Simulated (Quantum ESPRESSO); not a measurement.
## Sr2SeS (invented, CuAu-ordered zincblende type): deformation potentials from strained cells

Aim: how do the band edges of Sr2SeS (invented, CuAu-ordered zincblende type) move and split under small strains? The cell was relaxed beforehand at this level; its volume lies 14.1 % under that of the starting entry.

Main program and level: Quantum ESPRESSO 7.5; DFT LDA, scalar-relativistic, plane waves, GBRV ultrasoft pseudopotentials.

## Step 1: The structure

The structure is tetragonal, space group P-4m2 (No. 115). The conventional cell has a = 4.696 Å, b = 4.696 Å, c = 6.644 Å, α = 90.00°, β = 90.00°, γ = 90.00°. Nearest to S lie 4 Sr at 2.83 Å. Nearest to Se lie 4 Sr at 2.92 Å. Nearest to Sr lie 2 S at 2.83 Å and 2 Se at 2.92 Å. Farther neighbours and most contacts between anions are not listed.

## Step 2: Ground state

The self-consistent density of the unstrained cell, on which its band runs build.

Contents of scf.in:

```
 &control
    calculation='scf',
    prefix='x',
    outdir='./tmp',
    pseudo_dir='./pseudo',
    tprnfor=.true.,
    tstress=.true.,
 /
 &system
    ibrav=0,
    nat=4,
    ntyp=3,
    ecutwfc=40.0,
    ecutrho=240.0,
    occupations='fixed',
    nbnd=18,
 /
 &electrons
    conv_thr=1.0d-12,
    mixing_beta=0.7,
    electron_maxstep=100,
 /
ATOMIC_SPECIES
 S      32.0600  S.upf
 Se     78.9710  Se.upf
 Sr     87.6200  Sr.upf
CELL_PARAMETERS angstrom
     4.695997704    0.000000000    0.000000000
     0.000000000    4.695997704    0.000000000
     0.000000000    0.000000000    6.643879119
ATOMIC_POSITIONS crystal
 S      0.000000000   0.000000000   0.000000000
 Se     0.500000000   0.500000000   0.500000000
 Sr     0.000000000   0.500000000   0.237916305
 Sr     0.500000000   0.000000000   0.762083695
K_POINTS automatic
 6 6 4 0 0 0
```

Launch:

```
$ OMP_NUM_THREADS=1 mpirun -n 4 pw.x -nk 4 -in scf.in > scf.out
```

What it wrote:

```text
Program PWSCF v.7.5

     This program is part of the open-source Quantum ESPRESSO suite
     for quantum simulation of materials; please cite
         "P. Giannozzi et al., J. Phys.:Condens. Matter 21 395502 (2009);
         "P. Giannozzi et al., J. Phys.:Condens. Matter 29 465901 (2017);
         "P. Giannozzi et al., J. Chem. Phys. 152 154105 (2020);
     in publications or presentations arising from this work. More details at

     Message from routine setup:
[...]
Computing stress (Cartesian axis) and pressure

     negative rho (up, down):  1.322E-01 0.000E+00
          total   stress  (Ry/bohr**3)                   (kbar)     P=       -0.15
  -0.00000074  -0.00000000   0.00000000           -0.11       -0.00        0.00
  -0.00000000  -0.00000074   0.00000000           -0.00       -0.11        0.00
   0.00000000   0.00000000  -0.00000164            0.00        0.00       -0.24

     Writing all to output data dir ./tmp/x.save/ :
     XML data file, charge density, pseudopotentials, collected wavefunctions

   JOB DONE.
[key lines of the parts left out:]
!    total energy              =    -208.22891858 Ry
convergence has been achieved in  15 iterations
```

Run time: 28 s. Hardware: 4 MPI ranks of Arm Neoverse V1, shared host; peak memory 0.14 GiB; 1.9 min of CPU time.

This step gave:

- free energy: -2833.0988 eV
- energy per atom: -708.2747 eV
- volume per atom: 36.63 Å³
- pressure: -0.01533 GPa
- gap on the ground-state mesh: 2.596 eV

At this level the gap is 2.60 eV on the k-mesh of the self-consistent run, which can miss the band edges.

## Step 3: Curvature at the band edges

The curvature is taken from levels at small steps around each extremum, in 13 directions and at two step lengths.

Contents of bands.in:

```
 &control
  verbosity = 'high'
    calculation='bands',
    prefix='x',
    outdir='./tmp',
    pseudo_dir='./pseudo',
 /
 &system
  nbnd = 26
    ibrav=0,
    nat=4,
    ntyp=3,
    ecutwfc=40.0,
    ecutrho=240.0,
    occupations='fixed',
 /
 &electrons
  diago_full_acc = .true.
  diago_thr_init = 1.0d-9
    conv_thr=1.0d-12,
    mixing_beta=0.7,
    electron_maxstep=100,
 /
ATOMIC_SPECIES
 S      32.0600  S.upf
 Se     78.9710  Se.upf
 Sr     87.6200  Sr.upf
CELL_PARAMETERS angstrom
     4.695997704    0.000000000    0.000000000
     0.000000000    4.695997704    0.000000000
     0.000000000    0.000000000    6.643879119
ATOMIC_POSITIONS crystal
 S      0.000000000   0.000000000   0.000000000
 Se     0.500000000   0.500000000   0.500000000
 Sr     0.000000000   0.500000000   0.237916305
 Sr     0.500000000   0.000000000   0.762083695
K_POINTS crystal
 212
   0.000000000  0.000000000  0.000000000 1
   0.005979130  0.000000000  0.000000000 1
   0.000000000  0.005979130  0.000000000 1
   0.000000000  0.000000000  0.008459250 1
   0.004227883  0.004227883  0.000000000 1
   0.004227883 -0.004227883  0.000000000 1
   0.004227883  0.000000000  0.005981593 1
   0.004227883  0.000000000 -0.005981593 1
      [... 204 more points cut here ...]
```

Launch:

```
$ OMP_NUM_THREADS=1 mpirun -n 4 pw.x -nk 4 -in bands.in > bands.out
```

What it wrote:

```text
[banner, memory and clock lines left out]
Program PWSCF v.7.5

     Atomic positions and unit cell read from directory:
     ./tmp/x.save/

     Message from routine setup:
     using ibrav=0 with symmetry is DISCOURAGED, use correct ibrav instead

     G-vector sticks info

     bravais-lattice index     =            0
     lattice parameter (alat)  =       8.8741  a.u.
     unit-cell volume          =     988.7217 (a.u.)^3
     number of atoms/cell      =            4
     number of atomic types    =            3
     number of electrons       =        32.00
[...]
k = 0.0060 0.0000 0.0000 (  4185 PWs)   bands (ev):

[...]
k = 0.0000 0.0060 0.0000 (  4185 PWs)   bands (ev):

[...]
k = 0.0000 0.0000 0.0060 (  4185 PWs)   bands (ev):

[...]
10.7349  10.7715

     [... levels at further points cut ...]
          k =-0.4655-0.5345-0.0345 (  4214 PWs)   bands (ev):

[...]
-7.0893  -6.7072   1.4964   1.5056   2.7478   2.8043   2.8093   2.8489
     6.1322   6.3146   7.8148   7.8481   9.4808   9.6598   9.6842   9.8936
     9.9458  10.0740

     XML data file, pseudopotentials, collected wavefunctions
```

The job ended after 2 min (4 MPI ranks; peak memory 0.1 GiB; 7.9 min of CPU time).

This step gave:

```yaml
gap: 2.596 eV
least_direct_gap_at_the_extrema: 2.596 eV
```

Principal masses from central differences at 0.008 and 0.03 1/Å; none where several bands meet, where no mass tensor could be fitted or where the gap at the point is too small for a parabola; 0.04 and 0.08 1/Å away from Γ, extrapolated to zero step, since the plane-wave count jumps with k. Band extrema:

| band | point | k1 | k2 | k3 | valleys in the zone | degeneracy | E - E_VBM (eV) | direct gap there (eV) | m1 (m_e) | m2 (m_e) | m3 (m_e) | DOS mass of one valley (m_e) | conductivity mass (m_e) | non-parabolicity (1/eV) |
| --- | --- | --- | --- | --- | --- | --- | --- | --- | --- | --- | --- | --- | --- | --- |
| conduction | Γ | 0 | 0 | 0 | 1 | 1 | 2.596 | 2.596 | 0.313 | 0.336 | 0.336 | 0.328 | 0.328 | - |
| conduction | M | -0.5 | -0.5 | 0 | 1 | 1 | 3.24 | 3.264 | 2.49 | 2.49 | 3.48 | 2.78 | 2.75 | - |
| valence | Γ | 0 | 0 | 0 | 1 | 2 | 0 | 2.596 | - | - | - | - | - | - |
| valence | M | -0.5 | -0.5 | 0 | 1 | 1 | -0.0246 | 3.264 | 1.55 | 1.55 | 60.8 | 5.27 | 2.3 | - |

The refined gap is 2.596 eV, within a few meV of the value on the ground-state mesh.

## Step 4: Ground state of the strained cell: uniform, +1 %

Uniform scaling of the cell gives the volume potentials and the stiffness against it.

The cell differs from the one that the last finished run ended in (a 4.696 → 4.743 Å, b 4.696 → 4.743 Å, c 6.644 → 6.710 Å).

Contents of relax.in:

```
 &control
    calculation='relax',
    prefix='x',
    outdir='./tmp',
    pseudo_dir='./pseudo',
    tprnfor=.true.,
    tstress=.true.,
    forc_conv_thr=1.5d-04,
    etot_conv_thr=1.0d-06,
    nstep=40,
 /
 &system
    ibrav=0,
    nat=4,
    ntyp=3,
    ecutwfc=40.0,
    ecutrho=240.0,
    occupations='fixed',
    nbnd=18,
 /
 &electrons
    conv_thr=1.0d-10,
    mixing_beta=0.7,
    electron_maxstep=100,
 /
 &ions
 /
ATOMIC_SPECIES
 S      32.0600  S.upf
 Se     78.9710  Se.upf
 Sr     87.6200  Sr.upf
CELL_PARAMETERS angstrom
     4.742957681    0.000000000    0.000000000
     0.000000000    4.742957681    0.000000000
     0.000000000    0.000000000    6.710317910
ATOMIC_POSITIONS crystal
 S      0.000000000   0.000000000   0.000000000
 Se     0.500000000   0.500000000   0.500000000
 Sr     0.000000000   0.500000000   0.237916305
 Sr     0.500000000   0.000000000   0.762083695
K_POINTS automatic
 4 4 4 0 0 0
```

Launch:

```
$ OMP_NUM_THREADS=1 mpirun -n 4 pw.x -nk 4 -in relax.in > relax.out
```

What it wrote:

```text
[banner, memory and clock lines left out]
Program PWSCF v.7.5

     Message from routine setup:
     using ibrav=0 with symmetry is DISCOURAGED, use correct ibrav instead

     G-vector sticks info

     bravais-lattice index     =            0
     lattice parameter (alat)  =       8.9629  a.u.
     unit-cell volume          =    1018.6810 (a.u.)^3
     number of atoms/cell      =            4
     number of atomic types    =            3
     number of electrons       =        32.00
[...]
bfgs converged in   3 scf cycles and   2 bfgs steps
     (criteria: energy <  1.0E-06 Ry, force <  1.5E-04 Ry/Bohr)

     End of BFGS Geometry Optimization

     Final energy             =    -208.2278855483 Ry

     File ./tmp/x.bfgs deleted, as requested
Begin final coordinates

ATOMIC_POSITIONS (crystal)
[...]
Sr               0.0000000000        0.5000000000        0.2379483510
Sr               0.5000000000        0.0000000000        0.7620516490
End final coordinates

     XML data file, charge density, pseudopotentials, collected wavefunctions
[key lines of the parts left out:]
!    total energy              =    -208.22788555 Ry
convergence has been achieved in   5 iterations
```

The job ended after 32 s (4 MPI ranks; peak memory 0.14 GiB; 2.1 min of CPU time).

No atom moved by 0.005 Å in the relaxation.

A gap read on the k-mesh alone can miss the band edges.

## Step 5: Strained cell: uniform, +1 %

The levels at the band extrema in this cell.

Contents of bands.in:

```
 &control
  verbosity = 'high'
    calculation='bands',
    prefix='x',
    outdir='./tmp',
    pseudo_dir='./pseudo',
 /
 &system
  nbnd = 24
    ibrav=0,
    nat=4,
    ntyp=3,
    ecutwfc=40.0,
    ecutrho=240.0,
    occupations='fixed',
 /
 &electrons
  diago_full_acc = .true.
  diago_thr_init = 1.0d-9
    conv_thr=1.0d-10,
    mixing_beta=0.7,
    electron_maxstep=100,
 /
 ATOMIC_SPECIES
 S      32.0600  S.upf
 Se     78.9710  Se.upf
 Sr     87.6200  Sr.upf
CELL_PARAMETERS angstrom
     4.742957681    0.000000000    0.000000000
     0.000000000    4.742957681    0.000000000
     0.000000000    0.000000000    6.710317910
ATOMIC_POSITIONS crystal
 S      0.000000000   0.000000000   0.000000000
 Se     0.500000000   0.500000000   0.500000000
 Sr     0.000000000   0.500000000   0.237948351
 Sr     0.500000000   0.000000000   0.762051649
K_POINTS crystal
 3
   0.000000000  0.000000000  0.000000000 1
   0.500000000  0.500000000  0.000000000 1
   0.000000000  0.000000000  0.000000000 1
```

Launch:

```
$ OMP_NUM_THREADS=1 mpirun -n 4 pw.x -nk 4 -in bands.in > bands.out
```

What it wrote:

```text
[banner, memory and clock lines left out]
Program PWSCF v.7.5

     Atomic positions and unit cell read from directory:
     ./tmp/x.save/

     Message from routine setup:
     using ibrav=0 with symmetry is DISCOURAGED, use correct ibrav instead

     Message from routine divide_et_impera:
     suboptimal parallelization: some nodes have no k-points

     G-vector sticks info

     bravais-lattice index     =            0
     lattice parameter (alat)  =       8.9629  a.u.
     unit-cell volume          =    1018.6810 (a.u.)^3
     number of atoms/cell      =            4
[...]
k = 0.0000 0.0000 0.0000 (  4309 PWs)   bands (ev):

   -30.5832 -30.5762 -12.8384 -12.6922 -12.6922 -12.6425 -12.6362 -12.6362
    -7.6197  -7.0667   1.3276   2.1482   2.1482   2.2132   2.6641   2.6641
     5.2025   6.0335   7.5535   8.2459   8.2873   9.3817   9.3817   9.5802

          k = 0.5000 0.5000 0.0000 (  4400 PWs)   bands (ev):

[...]
k = 0.0000 0.0000 0.0000 (  4309 PWs)   bands (ev):

[...]
-7.6197  -7.0667   1.3276   2.1482   2.1482   2.2132   2.6641   2.6641
     5.2025   6.0335   7.5535   8.2459   8.2873   9.3817   9.3817   9.5802

     XML data file, pseudopotentials, collected wavefunctions
```

It took 3.7 s on 4 MPI ranks; peak memory 0.13 GiB.

From the highest filled level of the list; bands 1 to 16 are filled. Levels at the listed points:

```
 k1   k2  k3  band 14 (eV)  band 15 (eV)  band 16 (eV)  band 17 (eV)  band 18 (eV)  band 19 (eV)
  0    0   0       -0.4509             0             0         2.538         3.369         4.889
0.5  0.5   0       -0.0669       -0.0669       -0.0286         3.242         3.426         4.888
  0    0   0       -0.4509             0             0         2.538         3.369         4.889
```

## Step 6: Ground state of the strained cell: uniform, -1 %

The opposite sign, so that central differences cancel the even orders.

The cell differs from the one that the last finished run ended in (a 4.743 → 4.649 Å, b 4.743 → 4.649 Å, c 6.710 → 6.577 Å).

Edit relax.in of step 4 so:

```diff
@@ -32,5 +32,5 @@
 CELL_PARAMETERS angstrom
-     4.742957681    0.000000000    0.000000000
-     0.000000000    4.742957681    0.000000000
-     0.000000000    0.000000000    6.710317910
+     4.649037727    0.000000000    0.000000000
+     0.000000000    4.649037727    0.000000000
+     0.000000000    0.000000000    6.577440328
 ATOMIC_POSITIONS crystal
```

Launch:

```
$ OMP_NUM_THREADS=1 mpirun -n 4 pw.x -nk 4 -in relax.in > relax.out
```

What it wrote:

```text
[banner, memory and clock lines left out]
Program PWSCF v.7.5

     Message from routine setup:
     using ibrav=0 with symmetry is DISCOURAGED, use correct ibrav instead

     G-vector sticks info

     bravais-lattice index     =            0
     lattice parameter (alat)  =       8.7854  a.u.
     unit-cell volume          =     959.3557 (a.u.)^3
     number of atoms/cell      =            4
     number of atomic types    =            3
     number of electrons       =        32.00
[...]
bfgs converged in   2 scf cycles and   1 bfgs steps
     (criteria: energy <  1.0E-06 Ry, force <  1.5E-04 Ry/Bohr)

     End of BFGS Geometry Optimization

     Final energy             =    -208.2277443397 Ry

     File ./tmp/x.bfgs deleted, as requested
Begin final coordinates

ATOMIC_POSITIONS (crystal)
[...]
Sr               0.0000000000        0.5000000000        0.2379033843
Sr               0.5000000000        0.0000000000        0.7620966157
End final coordinates

     XML data file, charge density, pseudopotentials, collected wavefunctions
[key lines of the parts left out:]
!    total energy              =    -208.22774434 Ry
convergence has been achieved in   2 iterations
```

Wall time 22 s (4 MPI ranks); peak memory 0.13 GiB; 89 s of CPU time.

No atom moved by 0.005 Å in the relaxation.

## Step 7: Strained cell: uniform, -1 %

Edit bands.in of step 5 so:

```diff
@@ -28,5 +28,5 @@
 CELL_PARAMETERS angstrom
-     4.742957681    0.000000000    0.000000000
-     0.000000000    4.742957681    0.000000000
-     0.000000000    0.000000000    6.710317910
+     4.649037727    0.000000000    0.000000000
+     0.000000000    4.649037727    0.000000000
+     0.000000000    0.000000000    6.577440328
 ATOMIC_POSITIONS crystal
@@ -34,4 +34,4 @@
  Se     0.500000000   0.500000000   0.500000000
- Sr     0.000000000   0.500000000   0.237948351
- Sr     0.500000000   0.000000000   0.762051649
+ Sr     0.000000000   0.500000000   0.237903384
+ Sr     0.500000000   0.000000000   0.762096616
 K_POINTS crystal
```

Launch:

```
$ OMP_NUM_THREADS=1 mpirun -n 4 pw.x -nk 4 -in bands.in > bands.out
```

What it wrote:

```text
[banner, memory and clock lines left out]
Program PWSCF v.7.5

     Atomic positions and unit cell read from directory:
     ./tmp/x.save/

     Message from routine setup:
     using ibrav=0 with symmetry is DISCOURAGED, use correct ibrav instead

     Message from routine divide_et_impera:
     suboptimal parallelization: some nodes have no k-points

     G-vector sticks info

     bravais-lattice index     =            0
     lattice parameter (alat)  =       8.7854  a.u.
     unit-cell volume          =     959.3557 (a.u.)^3
     number of atoms/cell      =            4
[...]
k = 0.0000 0.0000 0.0000 (  4129 PWs)   bands (ev):

   -29.9386 -29.9287 -12.2809 -12.0810 -12.0810 -12.0196 -12.0147 -12.0147
    -7.2543  -6.6201   1.6591   2.5264   2.5264   2.5857   3.1150   3.1150
     5.7669   6.4792   8.0983   8.7769   8.8220  10.0022  10.0022  10.2327

          k = 0.5000 0.5000 0.0000 (  4088 PWs)   bands (ev):

[...]
k = 0.0000 0.0000 0.0000 (  4129 PWs)   bands (ev):

[...]
-7.2543  -6.6201   1.6591   2.5264   2.5264   2.5857   3.1150   3.1150
     5.7669   6.4792   8.0983   8.7769   8.8220  10.0022  10.0022  10.2327

     XML data file, pseudopotentials, collected wavefunctions
```

Wall time 3.4 s (4 MPI ranks); peak memory 0.13 GiB.

From the highest filled level of the list; bands 1 to 16 are filled. Levels at the listed points:

| k1 | k2 | k3 | band 14 (eV) | band 15 (eV) | band 16 (eV) | band 17 (eV) | band 18 (eV) | band 19 (eV) |
| --- | --- | --- | --- | --- | --- | --- | --- | --- |
| 0 | 0 | 0 | -0.5293 | 0 | 0 | 2.652 | 3.364 | 4.983 |
| 0.5 | 0.5 | 0 | -0.0629 | -0.0629 | -0.0206 | 3.234 | 3.407 | 4.98 |
| 0 | 0 | 0 | -0.5293 | 0 | 0 | 2.652 | 3.364 | 4.983 |

## Step 8: Ground state of the strained cell: along x, +1 %

A stretch along x gives the potentials and stresses for that axis.

The cell differs from the one that the last finished run ended in (a 4.649 → 4.743 Å, b 4.649 → 4.696 Å, c 6.577 → 6.644 Å).

Edit relax.in of step 6 so:

```diff
@@ -32,5 +32,5 @@
 CELL_PARAMETERS angstrom
-     4.649037727    0.000000000    0.000000000
-     0.000000000    4.649037727    0.000000000
-     0.000000000    0.000000000    6.577440328
+     4.742957681    0.000000000    0.000000000
+     0.000000000    4.695997704    0.000000000
+     0.000000000    0.000000000    6.643879119
 ATOMIC_POSITIONS crystal
```

Launch:

```
$ OMP_NUM_THREADS=1 mpirun -n 4 pw.x -nk 4 -in relax.in > relax.out
```

What it wrote:

```text
[banner, memory and clock lines left out]
Program PWSCF v.7.5

     Message from routine setup:
     using ibrav=0 with symmetry is DISCOURAGED, use correct ibrav instead

     G-vector sticks info

     bravais-lattice index     =            0
     lattice parameter (alat)  =       8.9629  a.u.
     unit-cell volume          =     998.6089 (a.u.)^3
     number of atoms/cell      =            4
     number of atomic types    =            3
     number of electrons       =        32.00
[...]
bfgs converged in   6 scf cycles and   5 bfgs steps
     (criteria: energy <  1.0E-06 Ry, force <  1.5E-04 Ry/Bohr)

     End of BFGS Geometry Optimization

     Final energy             =    -208.2287452091 Ry

     File ./tmp/x.bfgs deleted, as requested
Begin final coordinates

ATOMIC_POSITIONS (crystal)
[...]
Sr               0.0000000000        0.5000000000        0.2389549040
Sr               0.5000000000        0.0000000000        0.7632073587
End final coordinates

     XML data file, charge density, pseudopotentials, collected wavefunctions
[key lines of the parts left out:]
!    total energy              =    -208.22874521 Ry
convergence has been achieved in   4 iterations
```

The job ended after 83 s (4 MPI ranks; peak memory 0.14 GiB).

Relaxation path:

```
step  energy less that of the first step (eV)  largest force (eV/Å)
   1                                   0.0000                0.0634
   2                                  -0.0003                0.0523
   3                                  -0.0005                0.0401
   4                                  -0.0008                0.0219
   5                                  -0.0008                0.0007
   6                                  -0.0008                0.0006
```

The relaxed structure:

```cif
data_structure
_symmetry_space_group_name_H-M 'P 1'
_symmetry_Int_Tables_number 1
_cell_length_a 4.7430
_cell_length_b 4.6960
_cell_length_c 6.6439
_cell_angle_alpha 90.000
_cell_angle_beta 90.000
_cell_angle_gamma 90.000
_cell_volume 147.98
loop_
_atom_site_label
_atom_site_type_symbol
_atom_site_fract_x
_atom_site_fract_y
_atom_site_fract_z
_atom_site_occupancy
S1 S 0.00000 0.00000 0.99893 1
Se2 Se 0.50000 0.50000 0.49890 1
Sr3 Sr 0.00000 0.50000 0.23895 1
Sr4 Sr 0.50000 0.00000 0.76321 1
```

The relaxation ends 0.2 meV an atom lower, with a largest force of 5.8e-4 eV/Å.

(Part 1 of 2 ends here.)

[Launcher and loader lines and one remark on files are left out of these logs.]

[Logs are printed without paths, hosts, clocks, repeated set-up lines and the standing remarks that a program may print on its own settings, such as how far it seeks lower states.]

[Hosts, paths, dates, database ids (printed as entryN), source tags and the programs' standing remarks are cut or masked in the printed files.]
